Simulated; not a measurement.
## Simulated STM of Ni(110)-(2x1)-Li, hollow site

What would an STM show on Ni(110)-(2x1)-Li, hollow site at several biases?

Program: an electronic-structure code. Level of theory: plane-wave DFT, PBE, built-in PAW, in the first sound run; inputs show where later runs differ. Results are calculated unless marked as measured.

## 1. The starting structure

The cell holds 11 atoms: 10 Ni and 1 Li. Its edges and angles: a = 3.520 Å, b = 4.978 Å, c = 23.377 Å, α = 90.0°, β = 90.0°, γ = 90.0°. Vacuum lies along c.

## 2. Relaxation

The structure is relaxed first, because levels and dipoles at a surface follow the positions of the outer atoms.

The input, input.yaml:

```yaml
crystal:
  lattice:
    - [3.52, 0.0, 0.0]
    - [0.0, 4.9780317396, 0.0]
    - [0.0, 0.0, 23.3773229887]
  atoms:
    - { symbol: Ni, position: [0.0, 0.0, 0.3636002293], spin: 0.7 }
    - { symbol: Ni, position: [0.0, 0.5, 0.3636002293], spin: 0.7 }
    - { symbol: Ni, position: [0.5, 0.25, 0.41683592], spin: 0.7 }
    - { symbol: Ni, position: [0.5, 0.75, 0.41683592], spin: 0.7 }
    - { symbol: Ni, position: [0.0, 0.0, 0.4700716106], spin: 0.7 }
    - { symbol: Ni, position: [0.0, 0.5, 0.4700716106], spin: 0.7 }
    - { symbol: Ni, position: [0.5, 0.25, 0.5233073013], spin: 0.7 }
    - { symbol: Ni, position: [0.5, 0.75, 0.5233073013], spin: 0.7 }
    - { symbol: Ni, position: [0.0, 0.0, 0.5765429919], spin: 0.7 }
    - { symbol: Ni, position: [0.0, 0.5, 0.5765429919], spin: 0.7 }
    - { symbol: Li, position: [0.5, 0.25, 0.6363997707] }
magnetization:
  spin_polarized: true
kpoints:
  mp_grid: { grid: [8, 6, 1] }
hamiltonian:
  xc: pbe
scf:
  occupations: { method: fermi_dirac, width: 0.1 }
  convergence: { dr2_threshold: 1.0e-08 }
efield:
  axis: 3
  dipole_correction: true
  ramp_position: 0.97
  ramp_width: 0.06
relax:
  f_tol: 0.015
  max_steps: 90
  constraints: [{ sites: [0, 1, 2, 3] }]
output:
  write_potential: true
  write_density: true
  volumetric_format: npy
```

On the command line:

```console
$ dft run input.yaml --threads 4 --pin off --max-ram 12288MiB --backend cpu --events-out ev --progress --plain --runs-dir out
```

Numbers of over 12 decimals in the logs are rounded to 6 here.

Log:

```text
Engine: dft, x86_64-unknown-linux-gnu
Pseudopotentials: kind: paw
Pseudopotential: Ni, paw, valence charge 18, recommended cutoff 420 eV (normal), Ni.paw
Pseudopotential: Li, paw, valence charge 3, recommended cutoff 420 eV (normal), Li.paw
Functional definition: PBE
  parameter kappa = 0.804
  parameter beta = 0.066725
  exchange = pbe_x(kappa = kappa, mu = beta*pi^2/3)
  correlation = pbe_c(beta = beta)
Crystal: 11 atoms, lattice volume = 409.633 Å³
Basis set: ecut = 420 eV, 8029 PW (Γ), exchange–correlation on 48×72×320 points (8 copies of the dense FFT grid, shifted against one another)
Bands: 114, of which v1, the nominal top of the filled ones, is band 92 counted from 1 (91 counted from 0)
Symmetry: 4 space group operations
k-points: 20 of 48
Non-local potential: Ni, projectors of the file, l = 0: 3, l = 1: 2, l = 2: 3, l = 3: 1
Non-local potential: Li, projectors of the file, l = 0: 3, l = 1: 2, l = 2: 1
PAW form: soft (Blöchl's): semilocal exchange-correlation on the pseudo side does not see the compensation charge
PAW one-centre angular grid: Ni, 590 points (default); XC on 64 Gauss nodes
PAW one-centre angular grid: Li, 110 points (default); XC on 64 Gauss nodes
Initial density: superposition of atomic densities (neutral atoms: chi_scale 0, normalization atom)
Starting moments: Σ|m| = 7 μB on 10 of 11 sites
Initial wavefunctions: pseudopotential atomic-orbital guess
Functional: x = pbe(κ = 0.804, μ = 0.219515), c = pbe(β = 0.066725)
SCF iter   1: F=—  HF=-58588.273434 eV  |F-HF|=—  |Δ(HF+E_count)|=         —  Δρ=2.21e-2 (↑1.55e-2 ↓2.21e-2)  dr2=1.18e1  dr2_m=6.72e-1  M=7.472 μB ∫|m|=7.827 μB  β_m=1.00  ethr=3.10e-3  p=-0.000 e·Å  D=-8.50e-8 V/Å  ΔV_dip=0.00 eV  dr2_dipole=1.46e-1  V_vac-E_F(+/−)=7.18/7.18 eV  ⟨swp⟩=10.3  Hψ=23440  notcnv=0  defer=160
Mixer restart at iter 1: flushing history
efield: sawtooth ramp at fractional position 0.9700 (set: `efield.ramp_position`, or a place that a band, a saddle search or an elastic batch's reference lends), width 0.0600; the density the first Hamiltonian is built on has a dipole p = -0.000 e·Å; the dipole correction subtracts the counter field D = -8.50e-8 V/Å, which shifts the + side's vacuum level by +0.00 eV against the − side's; the planar-averaged density in the ramp window peaks in size at 1.9e-6 e/Å³
preconditioner: auto → LDOS  [metal: Δε(μ)=0.004 eV  Ē_g=6.544 eV  σ=0.100 eV  W_gap=0.01  n_scr=96 (ndim 8)  ℏωp=18.4 eV  f_vac=0.628  D(μ)=21.30/eV (n_scr^D=196)]
spin=Collinear: LDOS preconditioning applied to the charge; magnetization (m = ρ↑ − ρ↓) channel mixes plain (no charge-response kernel on spin).
SCF iter   2: F=—  HF=-58589.945510 eV  |F-HF|=—  |Δ(HF+E_count)|=    1.67e0  Δρ=1.23e-2 (↑1.23e-2 ↓1.08e-2)  dr2=3.32e0  dr2_m=1.36e-2  M=7.321 μB ∫|m|=8.025 μB  β_m=0.35  ethr=3.10e-3  p=0.063 e·Å  D=2.80e-2 V/Å  ΔV_dip=-0.65 eV  dr2_dipole=5.78e-2  V_vac-E_F(+/−)=5.45/6.10 eV  ⟨swp⟩=2.7  Hψ=7695  notcnv=0  defer=329
density mixer auto → msr1: a metal under ldos (density of states about μ 3.63 of a free-electron gas's, 96 screened modes)
SCF iter   3: F=—  HF=-58594.277312 eV  |F-HF|=—  |Δ(HF+E_count)|=    4.33e0  Δρ=4.79e-3 (↑3.24e-3 ↓4.79e-3)  dr2=5.33e-1  dr2_m=8.86e-3  M=7.283 μB ∫|m|=8.152 μB  β_m=0.42  ethr=1.82e-3  p=0.117 e·Å  D=5.16e-2 V/Å  ΔV_dip=-1.21 eV  dr2_dipole=1.94e-2  V_vac-E_F(+/−)=4.19/5.39 eV  ⟨swp⟩=3.1  Hψ=7239  notcnv=0  defer=326
SCF iter   4: F=—  HF=-58596.932899 eV  |F-HF|=—  |Δ(HF+E_count)|=    2.66e0  Δρ=6.70e-3 (↑2.98e-3 ↓6.70e-3)  dr2=2.58e-1  dr2_m=2.24e-2  M=7.119 μB ∫|m|=8.109 μB  β_m=0.71  ethr=2.91e-4  p=0.160 e·Å  D=7.07e-2 V/Å  ΔV_dip=-1.65 eV  dr2_dipole=5.60e-3  V_vac-E_F(+/−)=3.24/4.89 eV  ⟨swp⟩=3.1  Hψ=7314  notcnv=0  defer=311
SCF iter   5: F=—  HF=-58598.046278 eV  |F-HF|=—  |Δ(HF+E_count)|=         —  Δρ=5.45e-3 (↑2.85e-3 ↓5.45e-3)  dr2=1.10e-1  dr2_m=3.33e-2  M=6.716 μB ∫|m|=7.736 μB  β_m=0.71  ethr=1.41e-4  p=0.160 e·Å  D=7.09e-2 V/Å  ΔV_dip=-1.66 eV  dr2_dipole=1.21e-4  V_vac-E_F(+/−)=3.01/4.67 eV  ⟨swp⟩=2.5  Hψ=8437  notcnv=0  defer=313
SCF iter   6: F=—  HF=-58598.067529 eV  |F-HF|=—  |Δ(HF+E_count)|=   2.13e-2  Δρ=5.01e-3 (↑1.64e-3 ↓5.01e-3)  dr2=9.83e-2  dr2_m=1.55e-2  M=6.559 μB ∫|m|=7.564 μB  β_m=0.66  ethr=5.99e-5  p=0.162 e·Å  D=7.16e-2 V/Å  ΔV_dip=-1.67 eV  dr2_dipole=5.84e-5  V_vac-E_F(+/−)=2.98/4.65 eV  ⟨swp⟩=2.4  Hψ=8820  notcnv=0  defer=307
SCF iter   7: F=—  HF=-58598.054057 eV  |F-HF|=—  |Δ(HF+E_count)|=   1.35e-2  Δρ=1.94e-3 (↑1.32e-3 ↓1.94e-3)  dr2=2.20e-2  dr2_m=1.85e-3  M=6.601 μB ∫|m|=7.605 μB  β_m=0.63  ethr=5.37e-5  p=0.159 e·Å  D=7.02e-2 V/Å  ΔV_dip=-1.64 eV  dr2_dipole=1.27e-4  V_vac-E_F(+/−)=2.94/4.58 eV  ⟨swp⟩=2.0  Hψ=7642  notcnv=0  defer=302
SCF iter   8: F=—  HF=-58598.050145 eV  |F-HF|=—  |Δ(HF+E_count)|=   3.91e-3  Δρ=6.08e-4 (↑6.08e-4 ↓5.82e-4)  dr2=3.53e-3  dr2_m=1.42e-4  M=6.567 μB ∫|m|=7.564 μB  β_m=0.54  ethr=1.20e-5  p=0.160 e·Å  D=7.05e-2 V/Å  ΔV_dip=-1.65 eV  dr2_dipole=2.04e-4  V_vac-E_F(+/−)=2.92/4.57 eV  ⟨swp⟩=2.9  Hψ=9523  notcnv=0  defer=307
SCF iter   9: F=—  HF=-58598.049215 eV  |F-HF|=—  |Δ(HF+E_count)|=   9.31e-4  Δρ=2.84e-4 (↑8.49e-5 ↓2.84e-4)  dr2=2.31e-4  dr2_m=1.10e-4  M=6.564 μB ∫|m|=7.563 μB  β_m=0.61  ethr=1.93e-6  p=0.159 e·Å  D=7.02e-2 V/Å  ΔV_dip=-1.64 eV  dr2_dipole=3.40e-6  V_vac-E_F(+/−)=2.91/4.55 eV  ⟨swp⟩=2.4  Hψ=7372  notcnv=0  defer=307
SCF iter  10: F=—  HF=-58598.049235 eV  |F-HF|=—  |Δ(HF+E_count)|=   2.02e-5  Δρ=8.30e-5 (↑8.30e-5 ↓8.21e-5)  dr2=2.25e-5  dr2_m=2.04e-5  M=6.563 μB ∫|m|=7.565 μB  β_m=0.66  ethr=1.26e-7  p=0.159 e·Å  D=7.01e-2 V/Å  ΔV_dip=-1.64 eV  dr2_dipole=2.27e-6  V_vac-E_F(+/−)=2.90/4.54 eV  ⟨swp⟩=2.1  Hψ=7033  notcnv=0  defer=307
SCF iter  11: F=—  HF=-58598.049250 eV  |F-HF|=—  |Δ(HF+E_count)|=   1.54e-5  Δρ=3.76e-5 (↑2.75e-5 ↓3.76e-5)  dr2=9.19e-6  dr2_m=1.30e-6  M=6.564 μB ∫|m|=7.566 μB  β_m=0.60  ethr=1.23e-8  p=0.158 e·Å  D=6.98e-2 V/Å  ΔV_dip=-1.63 eV  dr2_dipole=7.35e-8  V_vac-E_F(+/−)=2.90/4.54 eV  ⟨swp⟩=2.2  Hψ=8218  notcnv=0  defer=307
SCF iter  12: F=—  HF=-58598.049249 eV  |F-HF|=—  |Δ(HF+E_count)|=   1.19e-6  Δρ=1.25e-5 (↑9.32e-6 ↓1.25e-5)  dr2=1.24e-6  dr2_m=1.48e-7  M=6.564 μB ∫|m|=7.566 μB  β_m=0.62  ethr=5.02e-9  p=0.158 e·Å  D=6.98e-2 V/Å  ΔV_dip=-1.63 eV  dr2_dipole=8.98e-8  V_vac-E_F(+/−)=2.91/4.54 eV  ⟨swp⟩=2.3  Hψ=7598  notcnv=0  defer=307
[...]
SCF iter   3: F=—  HF=-58598.143973 eV  |F-HF|=—  |Δ(HF+E_count)|=   5.05e-6  Δρ=4.88e-5 (↑4.88e-5 ↓2.58e-5)  dr2=6.00e-6  dr2_m=2.70e-6  M=6.505 μB ∫|m|=7.491 μB  β_m=0.43  ethr=4.17e-8  p=0.166 e·Å  D=7.33e-2 V/Å  ΔV_dip=-1.71 eV  dr2_dipole=1.26e-6  V_vac-E_F(+/−)=2.78/4.50 eV  ⟨swp⟩=1.8  Hψ=5262  notcnv=0  defer=312
SCF iter   4: F=—  HF=-58598.143977 eV  |F-HF|=—  |Δ(HF+E_count)|=   3.45e-6  Δρ=2.29e-5 (↑2.29e-5 ↓1.80e-5)  dr2=2.90e-6  dr2_m=9.65e-7  M=6.505 μB ∫|m|=7.492 μB  β_m=0.48  ethr=3.28e-9  p=0.166 e·Å  D=7.32e-2 V/Å  ΔV_dip=-1.71 eV  dr2_dipole=7.77e-7  V_vac-E_F(+/−)=2.78/4.50 eV  ⟨swp⟩=2.0  Hψ=6690  notcnv=0  defer=312
SCF iter   5: F=—  HF=-58598.143979 eV  |F-HF|=—  |Δ(HF+E_count)|=   1.69e-6  Δρ=1.05e-5 (↑1.05e-5 ↓7.25e-6)  dr2=3.17e-7  dr2_m=2.16e-7  M=6.505 μB ∫|m|=7.492 μB  β_m=0.55  ethr=1.59e-9  p=0.166 e·Å  D=7.32e-2 V/Å  ΔV_dip=-1.71 eV  dr2_dipole=3.47e-8  V_vac-E_F(+/−)=2.78/4.49 eV  ⟨swp⟩=2.0  Hψ=7677  notcnv=0  defer=311
SCF iter   6: F=—  HF=-58598.143979 eV  |F-HF|=—  |Δ(HF+E_count)|=   2.95e-7  Δρ=6.95e-6 (↑5.27e-6 ↓6.95e-6)  dr2=1.31e-7  dr2_m=1.04e-7  M=6.506 μB ∫|m|=7.492 μB  β_m=0.64  ethr=1.73e-10  p=0.166 e·Å  D=7.32e-2 V/Å  ΔV_dip=-1.71 eV  dr2_dipole=6.64e-10  V_vac-E_F(+/−)=2.78/4.49 eV  ⟨swp⟩=3.0  Hψ=9291  notcnv=0  defer=311
SCF iter   7: F=—  HF=-58598.143979 eV  |F-HF|=—  |Δ(HF+E_count)|=   2.27e-7  Δρ=4.89e-6 (↑4.89e-6 ↓4.05e-6)  dr2=2.14e-7  dr2_m=3.69e-9  M=6.506 μB ∫|m|=7.492 μB  β_m=0.51  ethr=7.14e-11  p=0.166 e·Å  D=7.32e-2 V/Å  ΔV_dip=-1.71 eV  dr2_dipole=1.03e-8  V_vac-E_F(+/−)=2.78/4.49 eV  ⟨swp⟩=2.3  Hψ=8532  notcnv=0  defer=311
SCF iter   8: F=—  HF=-58598.143979 eV  |F-HF|=—  |Δ(HF+E_count)|=   6.54e-8  Δρ=1.24e-6 (↑1.09e-6 ↓1.24e-6)  dr2=4.59e-8  dr2_m=3.31e-9  M=6.506 μB ∫|m|=7.492 μB  β_m=0.55  ethr=7.14e-11  p=0.166 e·Å  D=7.32e-2 V/Å  ΔV_dip=-1.71 eV  dr2_dipole=1.30e-8  V_vac-E_F(+/−)=2.78/4.49 eV  ⟨swp⟩=2.5  Hψ=7964  notcnv=0  defer=311
SCF iter   9: F=—  HF=-58598.143979 eV  |F-HF|=—  |Δ(HF+E_count)|=   2.29e-8  Δρ=6.38e-7 (↑6.33e-7 ↓6.38e-7)  dr2=2.91e-9  dr2_m=7.88e-10  M=6.506 μB ∫|m|=7.492 μB  β_m=0.61  ethr=2.51e-11  p=0.166 e·Å  D=7.32e-2 V/Å  ΔV_dip=-1.71 eV  dr2_dipole=5.18e-10  V_vac-E_F(+/−)=2.78/4.49 eV  ⟨swp⟩=1.3  Hψ=4656  notcnv=0  defer=311
SCF iter  10: F=—  HF=-58598.143979 eV  |F-HF|=—  |Δ(HF+E_count)|=   8.53e-9  Δρ=1.45e-6 (↑2.68e-7 ↓1.45e-6)  dr2=2.06e-8  dr2_m=1.54e-9  M=6.506 μB ∫|m|=7.492 μB  β_m=0.66  ethr=1.59e-12  p=0.166 e·Å  D=7.32e-2 V/Å  ΔV_dip=-1.71 eV  dr2_dipole=3.11e-9  V_vac-E_F(+/−)=2.78/4.49 eV  ⟨swp⟩=2.0  Hψ=6690  notcnv=0  defer=311
SCF iter  11: F=-58598.143979 eV  HF=-58598.143979 eV  |F-HF|=9.24e-10  |Δ(HF+E_count)|=   1.43e-9  Δρ=3.84e-7 (↑1.22e-7 ↓3.84e-7)  dr2=1.01e-9  dr2_m=1.07e-10  M=6.506 μB ∫|m|=7.492 μB  ethr=1.59e-12  p=0.166 e·Å  D=7.32e-2 V/Å  ΔV_dip=-1.71 eV  dr2_dipole=1.40e-11  V_vac-E_F(+/−)=2.78/4.49 eV  ⟨swp⟩=6.0  Hψ=26265  notcnv=0
SCF 4 converged in 11 iterations: F = -58598.143979 eV  dr2 = 1.01e-9
relax step   4: F+E_penalty+E_count = -58598.14397907 eV  Δ(F+E_penalty+E_count) = -1.761e-4 eV  max|allowed force component| = 8.004e-3 eV/Å  Δτ_max = 0.0037 Å  (11 SCF iters, accepted)
NSCF: frozen V_eff on 20 k-points
the band table was solved once a step of the walk had ended and its energy, with any forces and stress, was formed, with the checks that follow a solve (23300 applications of the Hamiltonian). They found nothing against the state; the energy, forces and stress were not computed again (output.eigenvalues in the input reference)
WARN: The output density's exchange-correlation potential varies sharply where the density is thin. Do not read a vacuum level from v_tot or v_xc, or from such a field of the output density. On a cell that repeats whose density bears no net charge and no dipole along the vacuum's axis use v_es (v_loc + v_h of the components); under efield.dipole_correction with no amplitude use v_es + v_field, which holds any externa [...]
SCF converged after 11 iterations
Magnetization: 6.5056 μB (94.7528 up, 88.2472 down)
Absolute magnetization: 7.4986 μB (∫|ρ↑−ρ↓|, with the PAW one-centre terms)
Spin contamination: 0.1081 ħ² per cell (⟨S²⟩ above its minimum at these occupations)
Per-site moments (μB) at R_I (Å): [(0.811354, 1.007868), (0.811354, 1.007868), (0.691405, 1.017515), (0.683297, 1.017334), (0.696367, 1.002101), (0.696367, 1.002101), (0.603675, 1.000313), (0.649676, 0.996436), (0.635874, 0.996436), (0.635874, 0.996436), (-0.017734, 1.057845)]
Free energy (F): -58598.143979 eV
Harris-Foulkes:  -58598.143979 eV  (|F-HF|=9.24e-10)
Internal energy: -58597.543635 eV  (E = F + TS)
E sigma→0 (E₀):  -58597.843807 eV
Entropy (-TS):   -0.600344 eV (-54.577 meV/atom)
Fermi energy:    2.374206 eV
Dipole field:    D = 0.073165 V/Å  (p = 0.165630 e·Å, saw-weighted, corrected)
Work function:   Φ+ = 2.7841 eV   Φ− = 4.4945 eV
Levels:          The Fermi level and band energies are counted from a zero that moves with the ramp; work functions are not
--- Per-component energies (eV) ---
  E_band       = -5736.298351
  E_kinetic    = 2837.714614
  E_local      = -396793.177090  (includes V_loc(G=0)·N_el)
  E_nonlocal   = 6341.476539
  E_hartree    = 194128.303505
  E_xc         = -849.454935
  E_vxc        = -1094.531491  (∫ρ·V_xc dr)
  E_paw        = -16333.671148  (= ΣΔE_a)
  E_vpaw       = -5293.218675  (= ΣTr[D̂ρ^β])
  E_aug_tail   = 0.005315  (compensation charges beyond the density's cutoff)
  E_efield     = 0.006059  (sawtooth field / dipole correction)
  E_vefield    = 8.832459  (∫n·V_field dr)
  E_ewald      = 152071.253506
  E_smearing   = -0.600344  (= −TS)
  E_closure    = 0.000000  (closes the sum)
  Σ components = -58598.143979   (vs F -58598.143979, Δ=0.00e0)
--- Forces (eV/Å), atoms counted from 1 ---
  atom   1  Ni     0.00000000     0.00384683     0.54209558
  atom   2  Ni     0.00000000    -0.00384683     0.54209558
  atom   3  Ni     0.00000000     0.00000000    -0.56383527
  atom   4  Ni     0.00000000     0.00000000    -0.52326603
  atom   5  Ni     0.00000000    -0.00247574     0.00169192
  atom   6  Ni     0.00000000     0.00247574     0.00169192
  atom   7  Ni     0.00000000     0.00000000    -0.00722649
  atom   8  Ni     0.00000000     0.00000000     0.00800359
  atom   9  Ni     0.00000000     0.00306545    -0.00030218
  atom  10  Ni     0.00000000    -0.00306545    -0.00030218
  atom  11  Li     0.00000000     0.00000000    -0.00064035
  max |Σ_I F_I| component: 6.08e-6 eV/Å
--- Band table (eV; the first three rows and the last of 40) ---
  k-point 0 ↑: bands = [... 88 lower, 1.7324, 1.7470, 1.8154, 1.8475, 1.8988, 1.9199, 3.0261, 3.4611, ... 18 higher]
  k-point 1 ↑: bands = [... 88 lower, 1.7046, 1.7430, 1.7654, 1.8093, 1.8429, 1.8967, 2.3568, 2.5118, ... 18 higher]
  k-point 2 ↑: bands = [... 88 lower, 1.6481, 1.6694, 1.6706, 1.7734, 1.8248, 1.8670, 1.8805, 1.9037, ... 18 higher]
  k-point 19 ↓: bands = [... 88 lower, 2.1742, 2.4614, 2.4824, 2.6466, 2.7613, 2.8471, 2.9100, 3.5336, ... 18 higher]
--- Relaxed structure (4 steps of the walk, 4 accepted, 0 SCFs on fresh bases) ---
  F+E_penalty+E_count = -58598.14397907 eV   max|allowed force component| = 8.004e-3 eV/Å
  atoms:
    - { symbol: Ni, position: [0.0, 0.0, 0.363600] }
    - { symbol: Ni, position: [0.0, 0.500000, 0.363600] }
    - { symbol: Ni, position: [0.500000, 0.250000, 0.416836] }
    - { symbol: Ni, position: [0.500000, 0.75, 0.416836] }
    - { symbol: Ni, position: [0, -8.718389826532507e-5, 0.468117] }
    - { symbol: Ni, position: [0, 0.500087, 0.468117] }
    - { symbol: Ni, position: [0.500000, 0.250000, 0.524864] }
    - { symbol: Ni, position: [0.500000, 0.75, 0.525042] }
    - { symbol: Ni, position: [0, -0.00146595, 0.572035] }
    - { symbol: Ni, position: [0, 0.501466, 0.572035] }
    - { symbol: Li, position: [0.500000, 0.250000, 0.634563] }
```

Elapsed: 4.5 min, on 4 threads of Intel Xeon Platinum 8488C (Sapphire Rapids), shared host; peak memory 2.1 GiB; 16 min of CPU time.

Relaxation path:

```
step  energy less that of the first step (eV)  largest force component (eV/Å)
   1                                   0.0000                          0.6250
   2                                  -0.0514                          0.4414
   3                                  -0.0946                          0.0294
   4                                  -0.0947                          0.0080
```

Forces are held to the 4 operations that the run works with; a distortion that breaks them can't arise in this run.

The atoms that moved most (Å):

```csv
atom,dx,dy,dz,length
Ni9,0.000,-0.007,-0.105,0.106
Ni10,0.000,0.007,-0.105,0.106
Ni6,0.000,0.000,-0.046,0.046
Ni5,0.000,0.000,-0.046,0.046
Li11,0.000,0.000,-0.043,0.043
Ni8,0.000,0.000,0.041,0.041
Ni7,0.000,0.000,0.036,0.036
```

Final coordinates:

```cif
data_structure
_symmetry_space_group_name_H-M 'P 1'
_symmetry_Int_Tables_number 1
_cell_length_a 3.5200
_cell_length_b 4.9780
_cell_length_c 23.3773
_cell_angle_alpha 90.000
_cell_angle_beta 90.000
_cell_angle_gamma 90.000
_cell_volume 409.63
loop_
_atom_site_label
_atom_site_type_symbol
_atom_site_fract_x
_atom_site_fract_y
_atom_site_fract_z
_atom_site_occupancy
Ni1 Ni 0.00000 0.00000 0.36360 1
Ni2 Ni 0.00000 0.50000 0.36360 1
Ni3 Ni 0.50000 0.25000 0.41684 1
Ni4 Ni 0.50000 0.75000 0.41684 1
Ni5 Ni 0.00000 0.99991 0.46812 1
Ni6 Ni 0.00000 0.50009 0.46812 1
Ni7 Ni 0.50000 0.25000 0.52486 1
Ni8 Ni 0.50000 0.75000 0.52504 1
Ni9 Ni 0.00000 0.99853 0.57203 1
Ni10 Ni 0.00000 0.50147 0.57203 1
Li11 Li 0.50000 0.25000 0.63456 1
```

Numbers from this step:

```yaml
energy_at_zero_smearing: -58597.8438 eV
total_moment: 6.506 μB
work_function_upper_face: 2.784 eV
work_function_lower_face: 4.494 eV
dipole_along_the_normal: 0.1656 e·Å
step_between_the_vacuum_levels: -1.710 eV
```

Site moment by atom:

| atom | site moment (μB) |
| --- | --- |
| Ni1 | 0.811 |
| Ni2 | 0.811 |
| Ni3 | 0.691 |
| Ni4 | 0.683 |
| Ni5 | 0.696 |
| Ni6 | 0.696 |
| Ni7 | 0.604 |
| Ni8 | 0.650 |
| Ni9 | 0.636 |
| Ni10 | 0.636 |
| Li11 | -0.018 |

The relaxation took 4 steps and lowered the energy by 0.095 eV; the largest force on the free atoms ends at 0.0080 eV/Å.

The work function of the upper face is 2.78 eV.

[end of part 1 of 4]

[Logs are printed without paths, hosts, clocks, repeated set-up lines and the standing remarks that a program may print on its own settings, such as how far it seeks lower states.]

[Hosts, paths, dates, database ids (printed as entryN), source tags and the programs' standing remarks are cut or masked in the printed files.]
